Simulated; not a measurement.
## Bi2Te3 quintuple layer bilayer, AB: dipole of the cell against applied field, fitted and tested on a withheld row

System: Bi2Te3 quintuple layer bilayer, AB, 6 Te and 4 Bi in the cell. Cell as run: a = 4.294, b = 4.294, c = 35.438 Å, angles 90.0, 90.0, 120.0°, 10 atoms. From the study “Bi2Te3 quintuple layer bilayer (AB) in a perpendicular field”.

Method: plane-wave DFT, PBEsol-D3(BJ), built-in PAW; response to a field along the normal, atoms held. The program's warnings: xc potential rough in thin density. Semilocal functionals give gaps that are too small, and excitons are not included. The field series itself is without spin-orbit coupling.

The table, with one value held back:

| applied field (V/Å) | dipole of the cell (e·Å) |
| --- | --- |
| -0.25 | -0.4327 |
| -0.03 | -0.0519 |
| 0 | 0.0000 |
| 0.03 | 0.0519 |
| 0.15 | 0.2596 |
| 0.25 | ? |

**Question.** What dipole of the cell should the row at applied field = 0.25 V/Å hold? Fit a suitable law to the other rows.

**Law.** In a weak field the induced dipole is proportional to the field, so the points should lie on a straight line whose intercept is the permanent dipole. In symbols, p = c0 + c1 F, with dipole of the cell in e·Å.

**Fit.** Least squares on 5 rows: the means are -0.02 for F and -0.03462 for the value; the sums about the means are Sxx = 0.0848 and Sxy = 0.146767. So c1 = Sxy/Sxx = 1.73074 and c0 = -0.03462 − c1 × (-0.02) = -5.1415e-6.

| applied field (V/Å) | computed | fit | computed − fit |
| --- | --- | --- | --- |
| -0.25 | -0.4327 | -0.43269 | -0.00001 |
| -0.03 | -0.0519 | -0.05193 | 0.00003 |
| 0 | 0.0000 | -0.00001 | 0.00001 |
| 0.03 | 0.0519 | 0.05192 | -0.00002 |
| 0.15 | 0.2596 | 0.25961 | -0.00001 |

The slope, 1.73 e Å²/V, is the response of the cell; times 14.40 eV Å it is a polarisability volume α of 24.9 Å³. Over the cell's area of 15.97 Å², 4πα/A = 19.6 Å, which in a slab model is d (1 − 1/ε).

**Prediction.** At applied field = 0.25 V/Å the law predicts 0.43268 e·Å. The computed value is 0.4327 e·Å, within one unit of its last digit of the prediction. The row lies beyond the fitted rows, so this is an extrapolation. The miss is of the size of the rounding of the printed values.

Measured cost of this study's runs, whether or not they are used above (PBEsol-D3(BJ), Bi2Te3, 10 atoms, k-mesh 12×12×1, cutoff 420 eV), all on 4 threads of AMD EPYC 7R13 (Zen 3), shared host:

| run | runs | wall time |
| --- | --- | --- |
| SCF, bands and DOS | 2 | 2.4 min each |
| SCF and bands | 4 | 2.2 to 2.3 min each |

[Hosts, paths, dates, database ids (printed as entryN), source tags and the programs' standing remarks are cut or masked in the printed files.]

[Maps of the electrostatic potential energy from the program leave out the sawtooth potential of an applied field or a dipole correction, so their vacuum need not be flat; planar profiles and work functions include it.]
